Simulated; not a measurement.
# The Ti2NS2 MXene monolayer under a gate

Wanted: Fermi level and gate voltage of the Ti2NS2 MXene monolayer as it is charged.

Method: plane-wave DFT, PBE-D3(BJ), built-in PAW.

**1. Starting point**

The cell holds 5 atoms: 2 S, 2 Ti and 1 N. Its edges and angles: a = 3.029 Å, b = 3.029 Å, c = 42.835 Å, α = 90.0°, β = 90.0°, γ = 120.0°. Vacuum lies along c.

**2. Relaxation**

The starting cell is a guess, so the in-plane lattice and the atoms are relaxed first, with the slab cut off from its images along the normal.

input.yaml reads:

```yaml
crystal:
  lattice:
    - [3.02874, 0.0, 0.0]
    - [-1.51437, 2.6229657815, 0.0]
    - [0.0, 0.0, 42.8354521808]
  atoms:
    - { symbol: S, position: [0.3333333333, 0.6666666667, 0.4307179932] }
    - { symbol: Ti, position: [0.6666666667, 0.3333333333, 0.472101144], spin: 1.0 }
    - { symbol: "N", position: [0.0, 0.0, 0.5] }
    - { symbol: Ti, position: [0.3333333333, 0.6666666667, 0.527898856], spin: 1.0 }
    - { symbol: S, position: [0.6666666667, 0.3333333333, 0.5692820068] }
  periodic: [true, true, false]
magnetization:
  spin_polarized: true
kpoints:
  mp_grid: { grid: [12, 12, 1] }
hamiltonian:
  xc: pbe
  dispersion: d3bj
scf:
  occupations: { method: fermi_dirac, width: 0.05 }
  convergence: { dr2_threshold: 1.0e-09 }
relax:
  f_tol: 0.004
  max_steps: 90
  cell: {}
output:
  write_potential: true
  write_density: true
  volumetric_format: npy
```

Launch:

```bash
dft run input.yaml --threads 4 --pin off --max-ram 12288MiB --backend cpu --events-out ev --progress --plain --runs-dir out
```

Numbers of over 12 decimals in the logs are rounded to 6 here.

The log of the run:

```text
Warning: relax.cell: scf.convergence.dr2_threshold = 1e-9 eV is looser than the 1.96897962284e-10 eV advised for a relaxation that steers and ends on the stress (1e-10 eV for each atom of the cell: 5, times the square of relax.cell.stress_2d_tol = 0.05 N/m over 15.9 Å (the atoms' height at the walk's start and 5 Å past either face), 3.138e-2 GPa, over a crystal's default 0.05). What an SCF threshold leaves in a stress goes as its square root, and in the free energy as the threshold itself, and one threshold admits the most on a small cell: [figures from the program's tests cut] Set scf.convergence.dr2_threshold to 1.96897962284e-10 eV or tighter. [rest of the remark cut]
Engine: dft, aarch64-unknown-linux-gnu
Pseudopotentials: kind: paw
Pseudopotential: S, paw, valence charge 6, recommended cutoff 420 eV (normal), S.paw
Pseudopotential: Ti, paw, valence charge 12, recommended cutoff 420 eV (normal), Ti.paw
Pseudopotential: N, paw, valence charge 5, recommended cutoff 420 eV (normal), N.paw
Functional definition: PBE
  parameter kappa = 0.804
  parameter beta = 0.066725
  exchange = pbe_x(kappa = kappa, mu = beta*pi^2/3)
  correlation = pbe_c(beta = beta)
Crystal: 5 atoms, lattice volume = 340.297 Å³
Basis set: ecut = 420 eV, 6563 PW (Γ), exchange–correlation on 48×48×576 points (8 copies of the dense FFT grid, shifted against one another)
Bands: 27, of which v1, the nominal top of the filled ones, is band 21 counted from 1 (20 counted from 0)
Symmetry: 12 space group operations
Space group: P-3m1 (ITA 164), of the structure as read, at distance tolerance 7.0e-5 Å
Magnetic group: BNS 164.85 (UNI 1315), of the structure as read, at distance tolerance 7.0e-5 Å
k-points: 19 of 144
Non-local potential: S, projectors of the file, l = 0: 2, l = 1: 2, l = 2: 2
Non-local potential: Ti, projectors of the file, l = 0: 3, l = 1: 2, l = 2: 3, l = 3: 1
Non-local potential: N, projectors of the file, l = 0: 2, l = 1: 2, l = 2: 1
PAW form: soft (Blöchl's): semilocal exchange-correlation on the pseudo side does not see the compensation charge
PAW one-centre angular grid: S, 110 points (default); XC on 64 Gauss nodes
PAW one-centre angular grid: Ti, 590 points (default); XC on 64 Gauss nodes
PAW one-centre angular grid: N, 110 points (default); XC on 64 Gauss nodes
Initial density: superposition of atomic densities (neutral atoms: chi_scale 0, normalization atom)
Starting moments: Σ|m| = 2 μB on 2 of 5 sites
Initial wavefunctions: pseudopotential atomic-orbital guess
Functional: x = pbe(κ = 0.804, μ = 0.219515), c = pbe(β = 0.066725)
SCF iter   1: F=—  HF=-7198.969331 eV  |F-HF|=—  |Δ(HF+E_count)|=         —  Δρ=3.02e-2 (↑3.02e-2 ↓2.31e-2)  dr2=1.37e1  dr2_m=3.38e-1  M=0.886 μB ∫|m|=1.028 μB  β_m=0.30  ethr=3.10e-3  ⟨swp⟩=13.1  Hψ=7514  notcnv=0
Mixer restart at iter 1: flushing history
preconditioner: auto → LDOS  [metal: Δε(μ)=0.073 eV  Ē_g=8.980 eV  σ=0.050 eV  W_gap=0.32  n_scr=26 (ndim 8)  ℏωp=10.1 eV  f_vac=0.768  D(μ)=1.95/eV (n_scr^D=12)]
spin=Collinear: LDOS preconditioning applied to the charge; magnetization (m = ρ↑ − ρ↓) channel mixes plain (no charge-response kernel on spin).
SCF iter   2: F=—  HF=-7196.126208 eV  |F-HF|=—  |Δ(HF+E_count)|=    2.84e0  Δρ=1.65e-2 (↑1.65e-2 ↓1.04e-2)  dr2=2.55e0  dr2_m=1.96e-1  M=0.743 μB ∫|m|=0.944 μB  β_m=0.42  ethr=3.10e-3  ⟨swp⟩=4.2  Hψ=2664  notcnv=0  defer=35
SCF iter   3: F=—  HF=-7195.561800 eV  |F-HF|=—  |Δ(HF+E_count)|=   5.64e-1  Δρ=6.37e-3 (↑6.37e-3 ↓5.24e-3)  dr2=1.68e-1  dr2_m=6.29e-2  M=0.571 μB ∫|m|=0.759 μB  β_m=0.66  ethr=3.10e-3  ⟨swp⟩=3.5  Hψ=2328  notcnv=0  defer=32
SCF iter   4: F=—  HF=-7195.745000 eV  |F-HF|=—  |Δ(HF+E_count)|=         —  Δρ=6.00e-3 (↑6.00e-3 ↓3.05e-3)  dr2=8.80e-2  dr2_m=5.69e-2  M=0.129 μB ∫|m|=0.239 μB  β_m=0.66  ethr=4.10e-4  ⟨swp⟩=4.4  Hψ=2806  notcnv=0  defer=31
SCF iter   5: F=—  HF=-7195.721289 eV  |F-HF|=—  |Δ(HF+E_count)|=   2.37e-2  Δρ=1.35e-3 (↑1.31e-3 ↓1.35e-3)  dr2=6.61e-3  dr2_m=4.85e-3  M=0.056 μB ∫|m|=0.115 μB  β_m=0.80  ethr=2.15e-4  ⟨swp⟩=3.2  Hψ=2148  notcnv=0  defer=31
SCF iter   6: F=—  HF=-7195.723109 eV  |F-HF|=—  |Δ(HF+E_count)|=   1.82e-3  Δρ=7.92e-4 (↑4.38e-4 ↓7.92e-4)  dr2=1.83e-3  dr2_m=7.29e-4  M=0.021 μB ∫|m|=0.047 μB  β_m=0.76  ethr=1.61e-5  ⟨swp⟩=3.3  Hψ=2552  notcnv=0  defer=31
SCF iter   7: F=—  HF=-7195.722603 eV  |F-HF|=—  |Δ(HF+E_count)|=   5.06e-4  Δρ=2.60e-4 (↑2.60e-4 ↓1.91e-4)  dr2=8.92e-5  dr2_m=1.45e-4  M=0.008 μB ∫|m|=0.021 μB  β_m=0.77  ethr=4.45e-6  ⟨swp⟩=3.3  Hψ=2540  notcnv=0  defer=29
SCF iter   8: F=—  HF=-7195.722679 eV  |F-HF|=—  |Δ(HF+E_count)|=   7.57e-5  Δρ=8.14e-5 (↑8.14e-5 ↓5.49e-5)  dr2=6.40e-5  dr2_m=1.12e-5  M=0.002 μB ∫|m|=0.007 μB  β_m=0.74  ethr=2.18e-7  ⟨swp⟩=3.8  Hψ=2362  notcnv=0  defer=29
SCF iter   9: F=—  HF=-7195.722678 eV  |F-HF|=—  |Δ(HF+E_count)|=   9.09e-7  Δρ=2.24e-5 (↑2.24e-5 ↓2.17e-5)  dr2=4.19e-7  dr2_m=1.37e-6  M=0.001 μB ∫|m|=0.003 μB  β_m=0.85  ethr=1.56e-7  ⟨swp⟩=2.6  Hψ=1611  notcnv=0  defer=29
SCF iter  10: F=—  HF=-7195.722681 eV  |F-HF|=—  |Δ(HF+E_count)|=   3.09e-6  Δρ=5.37e-6 (↑4.48e-6 ↓5.37e-6)  dr2=2.00e-7  dr2_m=6.04e-8  M=-0.000 μB ∫|m|=0.000 μB  β_m=0.89  ethr=1.02e-9  ⟨swp⟩=4.4  Hψ=2706  notcnv=0  defer=29
SCF iter  11: F=—  HF=-7195.722681 eV  |F-HF|=—  |Δ(HF+E_count)|=   2.23e-7  Δρ=9.61e-7 (↑6.72e-7 ↓9.61e-7)  dr2=2.78e-9  dr2_m=9.32e-10  M=-0.000 μB ∫|m|=0.000 μB  β_m=0.86  ethr=4.87e-10  ⟨swp⟩=3.0  Hψ=1846  notcnv=0  defer=29
SCF iter  12: F=—  HF=-7195.722681 eV  |F-HF|=—  |Δ(HF+E_count)|=   2.37e-8  Δρ=2.67e-7 (↑2.67e-7 ↓2.34e-7)  dr2=3.51e-10  dr2_m=9.83e-11  M=-0.000 μB ∫|m|=0.000 μB  β_m=0.87  ethr=6.78e-12  ⟨swp⟩=3.5  Hψ=2499  notcnv=0  defer=29
SCF iter  13: F=-7195.722681 eV  HF=-7195.722681 eV  |F-HF|=3.06e-10  |Δ(HF+E_count)|=   6.26e-9  Δρ=8.73e-8 (↑8.73e-8 ↓8.40e-8)  dr2=5.20e-11  dr2_m=9.60e-12  M=-0.000 μB ∫|m|=0.000 μB  ethr=1.00e-12  ⟨swp⟩=7.9  Hψ=7555  notcnv=0
WARN: the starting moments were not kept: the SCF closed with an absolute magnetisation of 6.9e-6 μB, where they sum to 2 μB in size (2 sites). That is at most 0.1 of that sum. Measured as dr2_m measures the in/out step, that magnetisation stands 4.2e-12 eV from none, at or under the dr2_threshold of 1.0e-9 eV: it is no larger than a step whose dr2_m would equal this threshold. The system may hold no moment; this SCF [...]
SCF 1 converged in 13 iterations: F = -7195.722681 eV  dr2 = 5.20e-11
  greatest PAW one-centre occupation: 0.999 electrons in one spin orbital (limit 2), on the Ti atom at site 3 (counted from 0), in its partial waves of l = 0
[...]
relax step   6: F+E_penalty+E_count = -7196.28617835 eV  Δ(F+E_penalty+E_count) = -1.126e-5 eV  max|allowed force component| = 4.917e-4 eV/Å  Δτ_max = 0.0006 Å  P = +0.000 N/m  Ω = 366.484 Å³  energy of the carried Pulay correction = -4.541e-3 eV  fix = [c, alpha, beta]  reactions: c +0.000 N/m  (5 SCF iters, accepted)
[...]
relax step   7: F+E_penalty+E_count = -7196.29315218 eV  Δ(F+E_penalty+E_count) = -6.974e-3 eV  max|allowed force component| = 1.962e-4 eV/Å  Δτ_max = 0.0000 Å  P = +0.146 N/m  Ω = 366.484 Å³  fix = [c, alpha, beta]  reactions: c +0.000 N/m  stress off target by 1.46e-1 N/m on what of the cell is left free  SCF on the basis re-selected at this cell (its energy is not comparable with the rows above)  (6 SCF iters)
[...]
relax step   8: F+E_penalty+E_count = -7196.29312840 eV  Δ(F+E_penalty+E_count) = +2.378e-5 eV  max|allowed force component| = 1.986e-4 eV/Å  Δτ_max = 0.0009 Å  P = +0.003 N/m  Ω = 366.886 Å³  energy of the carried Pulay correction = -6.743e-5 eV  fix = [c, alpha, beta]  reactions: c +0.000 N/m  (7 SCF iters, accepted)
iter 1 solved again at ethr=1.86e-7 eV; its pass at ethr=3.10e-3 eV (dr2=7.64e-5 eV) is discarded
SCF iter   1: F=—  HF=-7196.292960 eV  |F-HF|=—  |Δ(HF+E_count)|=         —  Δρ=6.95e-6 (↑6.95e-6 ↓6.95e-6)  dr2=2.06e-8  dr2_m=2.68e-11  M=-0.000 μB ∫|m|=0.000 μB  β_m=0.65  ethr=1.86e-7  ⟨swp⟩=7.0  Hψ=12914  notcnv=0
eigensolver tolerance schedule: the retry pair's looser diagonalisation over-reported the residual by 3710.35 of it (diagonalisation noise at 0.29 of the residual, at the tolerance the schedule requests for it); recorded, not acted on — ethr = c·dr2/N_el stays at c = 1.0e-1
preconditioner: auto → LDOS  [metal: Δε(μ)=0.051 eV  Ē_g=7.710 eV  σ=0.050 eV  W_gap=0.25  n_scr=22 (ndim 8)  ℏωp=9.7 eV  f_vac=0.785  D(μ)=2.23/eV (n_scr^D=14)]
spin=Collinear: LDOS preconditioning applied to the charge; magnetization (m = ρ↑ − ρ↓) channel mixes plain (no charge-response kernel on spin).
SCF iter   2: F=—  HF=-7196.293141 eV  |F-HF|=—  |Δ(HF+E_count)|=   1.82e-4  Δρ=2.48e-6 (↑2.48e-6 ↓2.47e-6)  dr2=7.85e-9  dr2_m=1.15e-11  M=-0.000 μB ∫|m|=0.000 μB  β_m=0.51  ethr=5.02e-11  ⟨swp⟩=5.7  Hψ=3820  notcnv=0
SCF iter   3: F=—  HF=-7196.293173 eV  |F-HF|=—  |Δ(HF+E_count)|=   3.17e-5  Δρ=1.36e-6 (↑1.36e-6 ↓1.35e-6)  dr2=7.68e-10  dr2_m=5.67e-12  M=-0.000 μB ∫|m|=0.000 μB  β_m=0.62  ethr=1.91e-11  ⟨swp⟩=3.1  Hψ=1751  notcnv=0
SCF iter   4: F=-7196.293199 eV  HF=-7196.293197 eV  |F-HF|=1.67e-6  |Δ(HF+E_count)|=   2.47e-5  Δρ=1.89e-7 (↑1.85e-7 ↓1.89e-7)  dr2=5.64e-11  dr2_m=1.12e-12  M=-0.000 μB ∫|m|=0.000 μB  ethr=1.87e-12  ⟨swp⟩=12.1  Hψ=8649  notcnv=0
the starting moments were not kept: the SCF closed with an absolute magnetisation of 3.0e-6 μB, where they sum to 2 μB in size (2 sites). That is at most 0.1 of that sum. Measured as dr2_m measures the in/out step, that magnetisation stands 1.1e-12 eV from none, at or under the dr2_threshold of 1.0e-9 eV: it is no larger than a step whose dr2_m would equal this threshold.
SCF 9 converged in 4 iterations: F = -7196.293199 eV  dr2 = 5.64e-11
relax step   9: F+E_penalty+E_count = -7196.29319912 eV  Δ(F+E_penalty+E_count) = -7.072e-5 eV  max|allowed force component| = 1.966e-4 eV/Å  Δτ_max = 0.0000 Å  P = +0.003 N/m  Ω = 366.886 Å³  fix = [c, alpha, beta]  reactions: c +0.000 N/m  stress off target by 3.34e-3 N/m on what of the cell is left free  SCF on the basis re-selected at this cell (its energy is not comparable with the rows above)  (4 SCF iters)
basis re-selected at this cell: Δ(F+E_penalty+E_count) = -7.072e-5 eV, ΔP = +0.000 N/m vs the last step (what re-selecting the basis moved, of the pressure what is left beyond the Pulay correction that the steps carried, after the strain that the cell walked since its last selection, with what the two solves' SCF thresholds leave and, on support functions, any second-order correction that the steps lacked; it is no m [...]
WARN: The input density's exchange-correlation potential varies sharply where the density is thin. Do not read a vacuum level from v_tot or v_xc, or from such a field of the output density. On a cell that repeats whose density bears no net charge and no dipole along the vacuum's axis use v_es (v_loc + v_h of the components); under efield.dipole_correction with no amplitude use v_es + v_field, which holds any external [...]
SCF converged after 4 iterations
Magnetization: -0.0000 μB (20.5000 up, 20.5000 down)
Absolute magnetization: 0.0000 μB (∫|ρ↑−ρ↓|, with the PAW one-centre terms)
Spin contamination: 0.0000 ħ² per cell (⟨S²⟩ above its minimum at these occupations)
Per-site moments (μB) at R_I (Å): [(1.6616627486851155e-7, 0.983741), (-6.334671769825428e-7, 0.889785), (4.310577688286702e-7, 0.889785), (-6.334671769602987e-7, 0.889785), (1.6616627481437577e-7, 0.983741)]
Free energy (F): -7196.293199 eV
Harris-Foulkes:  -7196.293197 eV  (|F-HF|=1.67e-6)
Internal energy: -7196.276056 eV  (E = F + TS)
E sigma→0 (E₀):  -7196.284628 eV
Entropy (-TS):   -0.017143 eV (-3.429 meV/atom)
Fermi energy:    -5.746109 eV
--- Per-component energies (eV) ---
  E_band       = -1010.323959
  E_kinetic    = 893.698495
  E_local      = -155824.614441  (includes V_loc(G=0)·N_el)
  E_nonlocal   = 114.786432
  E_hartree    = 77336.999096
  E_xc         = -453.053882
  E_vxc        = -500.331730  (∫ρ·V_xc dr)
  E_paw        = -3421.219208  (= ΣΔE_a)
  E_vpaw       = -367.862682  (= ΣTr[D̂ρ^β])
  E_aug_tail   = 0.000319  (compensation charges beyond the density's cutoff)
  E_ewald      = 74158.904035
  E_disp       = -1.776901  (pairwise vdW)
  E_smearing   = -0.017143  (= −TS)
  E_closure    = -0.000000  (closes the sum)
  Σ components = -7196.293199   (vs F -7196.293199, Δ=0.00e0)
--- Forces (eV/Å), atoms counted from 1 ---
  atom   1  S      0.00000000    -0.00000000     0.00006285
  atom   2  Ti    -0.00000000     0.00000000    -0.00019657
  atom   3  N     -0.00000000     0.00000000     0.00000000
  atom   4  Ti    -0.00000000    -0.00000000     0.00019657
  atom   5  S      0.00000000     0.00000000    -0.00006285
  max |Σ_I F_I| component: 3.70e-17 eV/Å
--- 2D stress c σ (N/m, compression-positive) ---
        0.003345      -0.000000      -0.000000
       -0.000000       0.003345       0.000000
       -0.000000       0.000000       0.000000
  P = ½ c Tr σ = 0.0033 N/m
--- Band table (eV; the first three rows and the last of 38) ---
  k-point 0 ↑: bands = [... 17 lower, -6.8857, -5.5548, -5.5548, -5.4365, -5.4365, -5.2314, -4.2031, -4.2031, ... 2 higher]
  k-point 1 ↑: bands = [... 17 lower, -6.8358, -6.3690, -6.0885, -5.4609, -4.9558, -4.8653, -4.2278, -4.1164, ... 2 higher]
  k-point 2 ↑: bands = [... 17 lower, -7.0007, -6.9908, -6.4969, -5.8434, -4.7244, -4.5547, -4.1797, -3.7248, ... 2 higher]
  k-point 18 ↓: bands = [... 17 lower, -9.2333, -8.3930, -8.3930, -4.5460, -4.5460, -4.3871, -3.3992, -3.3992, ... 2 higher]
  the weakly bound empty levels are not read free of the cell's end (no_gap_told)
--- Relaxed structure (7 steps of the walk, 7 accepted, 2 SCFs on fresh bases) ---
  F+E_penalty+E_count = -7196.29319912 eV   max|allowed force component| = 1.966e-4 eV/Å   (the final SCF, on the basis selected at the relaxed cell)
  cell:  # Å, volume = 366.8857 Å³
    - [3.144839, 0, 0]
    - [-1.572420, 2.723511, 0]
    - [0, 0, 42.8354521808]
  atoms:
    - { symbol: S, position: [0.333333, 0.666667, 0.436717] }
    - { symbol: Ti, position: [0.666667, 0.333333, 0.472813] }
    - { symbol: N, position: [0, 0, 0.5] }
    - { symbol: Ti, position: [0.333333, 0.666667, 0.527187] }
    - { symbol: S, position: [0.666667, 0.333333, 0.563283] }
```

It took 69 s on 4 threads of Arm Neoverse V1, shared host; peak memory 0.95 GiB; 4.5 min of CPU time.

Step by step:

```
step  energy less that of the first step (eV)  largest force component (eV/Å)  volume (Å³)
   1                                   0.0000                          1.7764       340.30
   2                                  -0.4843                          0.7662       353.10
   3                                  -0.5496                          0.4296       367.18
   4                                  -0.5631                          0.0492       367.03
   5                                  -0.5635                          0.0046       366.54
   6                                  -0.5635                          0.0005       366.48
  7*                                  -0.5705                          0.0002       366.48
   8                                  -0.5704                          0.0002       366.89
  9*                                  -0.5705                          0.0002       366.89
```

Relaxation steps marked * repeat the geometry before them on a plane-wave basis chosen anew for their cell, so energy and pressure can jump there.

Forces are held to the 12 operations that the run works with; a distortion that breaks them can't arise in this run.

```
cell as run  before  after  change
      a (Å)   3.029  3.145  +3.8 %
      b (Å)   3.029  3.145  +3.8 %
```

The atoms that moved most (Å, along periodic axes as changes of fractional coordinates times the final cell, across vacuum about the mean position):

```
atom     dx     dy      dz  length
  S1  0.000  0.000   0.257   0.257
  S5  0.000  0.000  -0.257   0.257
 Ti4  0.000  0.000  -0.030   0.030
 Ti2  0.000  0.000   0.030   0.030
```

The relaxed structure:

```xyz
5
Lattice="3.1448 0.0000 0.0000 -1.5724 2.7235 0.0000 0.0000 0.0000 42.8355" Properties=species:S:1:pos:R:3
S     0.0000    1.8157   18.7070
Ti    1.5724    0.9078   20.2532
N     0.0000    0.0000   21.4177
Ti    0.0000    1.8157   22.5823
S     1.5724    0.9078   24.1285
```

This step gave:

| Quantity | Value |
| --- | --- |
| energy at zero smearing | -7196.2846 eV |

The lattice constant a goes from 3.029 to 3.145 Å.

[end of part 1 of 3]

[Logs are printed without paths, hosts, clocks, repeated set-up lines and the standing remarks that a program may print on its own settings, such as how far it seeks lower states.]

[Hosts, paths, dates, database ids (printed as entryN), source tags and the programs' standing remarks are cut or masked in the printed files.]

[Maps of the electrostatic potential energy from the program leave out the sawtooth potential of an applied field or a dipole correction, so their vacuum need not be flat; planar profiles and work functions include it.]
